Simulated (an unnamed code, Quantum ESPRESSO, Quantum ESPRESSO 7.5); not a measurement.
# Band edges of Bi2Se3 quintuple layer, 1 layer under strain

Wanted: deformation of the bands of Bi2Se3 quintuple layer, 1 layer, driven from Python.

Program: Quantum ESPRESSO 7.5. Level of theory: plane-wave DFT, PBE, GBRV ultrasoft pseudopotentials (geometry by the unnamed code with PAW datasets; geometry under PBE). Results are calculated unless marked as measured.

Most raw output is cut from this account.

### Step 1. The structure

The cell holds 5 atoms: 3 Se and 2 Bi. Its edges and angles: a = 4.190 Å, b = 4.190 Å, c = 22.200 Å, α = 90.0°, β = 90.0°, γ = 120.0°. It derives from Bi2Se3. Vacuum lies along c.

### Step 2. Geometry from the unnamed code

The geometry comes first, from a plane-wave PAW code, so that the later runs on this slab share one structure.

The input, input.yaml:

```yaml
crystal:
  lattice:
    - [4.19, 0.0, 0.0]
    - [-2.095, 3.6286464419, 0.0]
    - [0.0, 0.0, 22.2]
  atoms:
    - { symbol: Se, position: [0.3333333333, 0.6666666667, 0.3378378378] }
    - { symbol: Bi, position: [0.6666666667, 0.3333333333, 0.4121621622] }
    - { symbol: Se, position: [0.0, 0.0, 0.5] }
    - { symbol: Bi, position: [0.3333333333, 0.6666666667, 0.5878378378] }
    - { symbol: Se, position: [0.6666666667, 0.3333333333, 0.6621621622] }
kpoints:
  mp_grid: { grid: [6, 6, 1] }
hamiltonian:
  xc: pbe
scf:
  occupations: { method: fermi_dirac, width: 0.05 }
  convergence: { dr2_threshold: 1.0e-08 }
efield:
  axis: 3
  dipole_correction: true
  ramp_position: 0.97
  ramp_width: 0.04
relax:
  f_tol: 0.01
  cell: { fix: [c, alpha, beta] }
output:
  write_potential: true
  write_density: true
  volumetric_format: npy
```

The run is started by

```
dft run input.yaml --threads 4 --pin off --max-ram 8192MiB --backend cpu --events-out ev --progress --plain --runs-dir out
```

Run time: 11 s. Hardware: 4 threads of Arm Neoverse V2, shared host; peak memory 0.77 GiB.

Step by step:

```
step  energy less that of the first step (eV)  largest force component (eV/Å)  pressure (GPa)  volume (Å³)
   1                                   0.0000                          0.5475           -0.70       337.53
   2                                   0.0116                          0.6168            0.71       338.62
   3                                  -0.0484                          0.0078           -0.06       337.43
   4                                  -0.0487                          0.0037           -0.01       336.53
  5*                                  -0.0487                          0.0036           -0.01       336.53
```

Relaxation steps marked * repeat the geometry before them on a plane-wave basis chosen anew for their cell, so energy and pressure can jump there. Relaxation step 2 was tried and not accepted.

```csv
cell as run,before,after,change
a (Å),4.190,4.184,-0.1 %
b (Å),4.190,4.184,-0.1 %
```

The atoms that moved most (Å, along periodic axes as changes of fractional coordinates times the final cell, across vacuum about the mean position):

| atom | dx | dy | dz | length |
| --- | --- | --- | --- | --- |
| Se1 | 0.000 | 0.000 | 0.083 | 0.083 |
| Se5 | 0.000 | 0.000 | -0.083 | 0.083 |

The relaxed structure:

```xyz
5
Lattice="4.1838 0.0000 0.0000 -2.0919 3.6232 0.0000 0.0000 0.0000 22.2000" Properties=species:S:1:pos:R:3
Se    0.0000    2.4155    7.5830
Bi    2.0919    1.2077    9.1482
Se    0.0000    0.0000   11.1000
Bi    0.0000    2.4155   13.0518
Se    2.0919    1.2077   14.6170
```

This step gave:

```
free energy                                                      : -41202.2757 eV
Fermi energy                                                     : 0.5528 eV
gap by band count                                                : 0.9372 eV
symmetry operations                                              : 6
dipole along the normal                                          : -8.27e-6 e·Å
vacuum level at the upper face over a Fermi level inside the gap : 5.536 eV
vacuum level at the lower face over a Fermi level inside the gap : 5.536 eV
```

### Step 3. The script

Under ESM bc1 levels count from the vacuum, or from the mean of the two vacuum levels where the sheet has a dipole, so band edges at unlike strains can be compared.

Level of this step: plane-wave DFT, PBE, GBRV ultrasoft pseudopotentials (Quantum ESPRESSO 7.5).

The input, run.py:

```python
import json
import numpy as np
from ase import Atoms
from ase.calculators.espresso import Espresso, EspressoProfile

profile = EspressoProfile(command='mpirun -n 4 pw.x -nk 4', pseudo_dir='../pseudo')
pseudopotentials = {'Bi': 'bi_pbe_v1.uspp.F.UPF', 'Se': 'se_pbe_v1.uspp.F.UPF'}
system = {'ecutwfc': 40, 'ecutrho': 200, 'occupations': 'smearing', 'smearing': 'fd', 'degauss': 0.002}


def calculator(name, kpts, **extra):
    data = dict(control=dict(tprnfor=True, verbosity='high', disk_io='none'),
                system=system | extra,
                electrons=dict(conv_thr=1e-09, mixing_beta=0.4, mixing_mode='plain',
                               electron_maxstep=100))
    return Espresso(profile=profile, directory=name, pseudopotentials=pseudopotentials, kpts=kpts, input_data=data)


def centre(atoms):
    z = atoms.positions[:, 2]
    atoms.positions[:, 2] -= (z.max() + z.min()) / 2  # ESM wants the slab about z = 0
    return atoms

sheet = Atoms(
    ['Se', 'Bi', 'Se', 'Bi', 'Se'],
    scaled_positions=[
        [0.3333333333, 0.6666666667, 0.3415778965],
        [0.6666666667, 0.3333333333, 0.4120796961],
        [0.0000000000, 0.0000000000, 0.5000000136],
        [0.3333333333, 0.6666666667, 0.5879202878],
        [0.6666666667, 0.3333333333, 0.6584221059]],
    cell=[
        [4.183764170032, 0.000000000000, 0.000000000000],
        [-2.091882085016, 3.623246054691, 0.000000000000],
        [0.000000000000, 0.000000000000, 22.200000000000]],
    pbc=True)

rows = []
for strain in [-0.03, -0.015, 0.0, 0.015, 0.03]:
    atoms = sheet.copy()
    atoms.set_cell(sheet.cell.array * [[1 + strain], [1 + strain], [1]], scale_atoms=True)
    atoms = centre(atoms)
    atoms.calc = calculator(f's{strain:+.3f}', (12, 12, 1), assume_isolated='esm', esm_bc='bc1', nbnd=28)
    energy = atoms.get_potential_energy()
    levels = np.array([atoms.calc.get_eigenvalues(kpt=i) for i in range(len(atoms.calc.get_ibz_k_points()))])
    top, bottom = levels[:, 23].max(), levels[:, 24].min()
    direct = (levels[:, 24] - levels[:, 23]).min()
    rows.append([strain, energy, top, bottom, direct])
    print(f'strain {strain:+.3f}: E = {energy:.5f} eV, valence top {top:.3f}, conduction bottom {bottom:.3f}, '
          f'gap {bottom - top:.3f}, least direct gap {direct:.3f} eV')

x, energy, top, bottom, direct = np.array(rows).T
area = np.linalg.norm(np.cross(*sheet.cell[:2]))
stiffness = np.polyfit(x, energy, 2)[0] / area * 16.0218  # C11 + C12, heights clamped
print(f'valence and conduction edges move by {np.polyfit(x, top, 1)[0]:.2f} and {np.polyfit(x, bottom, 1)[0]:.2f} eV per unit biaxial strain')
print(f'C11 + C12 with clamped heights: {stiffness:.1f} N/m')
json.dump(dict(rows=rows, stiffness=stiffness), open('result.json', 'w'))
```

The run is started by

```
OMP_NUM_THREADS=1 python run.py
```

Read from the output:

```
biaxial stiffness : 126.9 N/m
```

Band edge from the vacuum level against biaxial strain:

```csv
biaxial strain (%),valence top (eV),conduction bottom (eV)
-3.00,-5.84,-4.83
-1.50,-5.92,-4.99
0.00,-6.00,-5.13
1.50,-6.07,-5.27
3.00,-6.13,-5.39
```

Table of gap by biaxial strain:

```
biaxial strain (%)  on the mesh (eV)  least direct (eV)
             -3.00              1.01               1.37
             -1.50             0.938               1.33
              0.00             0.869               1.27
              1.50             0.805               1.21
              3.00             0.743               1.14
```

The energy over the lowest by biaxial strain:

| biaxial strain (%) | energy over the lowest (meV) |
| --- | --- |
| -3.00 | 114 |
| -1.50 | 27.0 |
| 0.00 | 0 |
| 1.50 | 27.0 |
| 3.00 | 102 |

### Step 4. Running the series: PBE, SSSP efficiency

Level of this step: plane-wave DFT, PBE, SSSP efficiency pseudopotentials (Quantum ESPRESSO 7.5).

run.py is the input of step 3 with these lines changed:

```diff
@@ -6,4 +6,4 @@
 profile = EspressoProfile(command='mpirun -n 4 pw.x -nk 4', pseudo_dir='../pseudo')
-pseudopotentials = {'Bi': 'bi_pbe_v1.uspp.F.UPF', 'Se': 'se_pbe_v1.uspp.F.UPF'}
-system = {'ecutwfc': 40, 'ecutrho': 200, 'occupations': 'smearing', 'smearing': 'fd', 'degauss': 0.002}
+pseudopotentials = {'Bi': 'Bi_pbe_v1.uspp.F.UPF', 'Se': 'Se_pbe_v1.uspp.F.UPF'}
+system = {'ecutwfc': 45, 'ecutrho': 360, 'occupations': 'smearing', 'smearing': 'fd', 'degauss': 0.002}
```

The run is started by

```
OMP_NUM_THREADS=1 python run.py
```

Table of band edge from the vacuum level by biaxial strain:

| biaxial strain (%) | valence top (eV) | conduction bottom (eV) |
| --- | --- | --- |
| -3.00 | -5.84 | -4.83 |
| -1.50 | -5.92 | -4.99 |
| 0.00 | -6.00 | -5.13 |
| 1.50 | -6.07 | -5.27 |
| 3.00 | -6.13 | -5.39 |

Table of gap by biaxial strain:

```csv
biaxial strain (%),on the mesh (eV),least direct (eV)
-3.00,1.01,1.37
-1.50,0.938,1.33
0.00,0.870,1.27
1.50,0.805,1.21
3.00,0.744,1.14
```

The energy over the lowest by biaxial strain:

```
biaxial strain (%)  energy over the lowest (meV)
             -3.00                           114
             -1.50                          26.9
              0.00                             0
              1.50                          27.0
              3.00                           102
```

### Step 5. By hand

Under equal strain ε in the plane, E = A (C11 + C12) ε². From the points at ±1.5 %: d²E/dε² = (26.95 + 26.96 − 2 × 0.00) meV / 0.015² = 240 eV, and 240/(2 × 15.159 Å²) × 16.02 = 127 N/m.

### Step 6. Outcome

- C11 + C12, heights clamped, PBE, GBRV ultrasoft: 127 N/m
- gap on the mesh at zero strain, PBE, GBRV ultrasoft: 0.87 eV
- valence top below the vacuum at zero strain, PBE, GBRV ultrasoft: 6.00 eV
- shift of the valence top per unit biaxial strain, PBE, GBRV ultrasoft: -5.0 eV
- shift of the conduction bottom per unit biaxial strain, PBE, GBRV ultrasoft: -9.4 eV
- C11 + C12, heights clamped, PBE, SSSP efficiency: 127 N/m
- gap on the mesh at zero strain, PBE, SSSP efficiency: 0.87 eV
- valence top below the vacuum at zero strain, PBE, SSSP efficiency: 6.00 eV
- shift of the valence top per unit biaxial strain, PBE, SSSP efficiency: -5.0 eV
- shift of the conduction bottom per unit biaxial strain, PBE, SSSP efficiency: -9.4 eV

**Reading.** The sheet's biaxial stiffness comes to 127 N/m and its gap at zero strain to 0.87 eV (PBE, GBRV ultrasoft). From −3 % to +3 % the gap on the mesh goes from 1.01 to 0.74 eV; it is indirect at every strain. Heights are clamped under strain, which makes a sheet with several atomic planes too stiff. Semilocal gaps are too small. Spin-orbit coupling is left out; depending on the atoms that carry the levels of interest, it can split and shift them by tenths of an eV to an eV or more.

[Logs are printed without paths, hosts, clocks, repeated set-up lines and the standing remarks that a program may print on its own settings, such as how far it seeks lower states.]

[Hosts, paths, dates, database ids (printed as entryN), source tags and the programs' standing remarks are cut or masked in the printed files.]

[Maps of the electrostatic potential energy from the unnamed code leave out the sawtooth potential of an applied field or a dipole correction, so their vacuum need not be flat; planar profiles and work functions include it.]
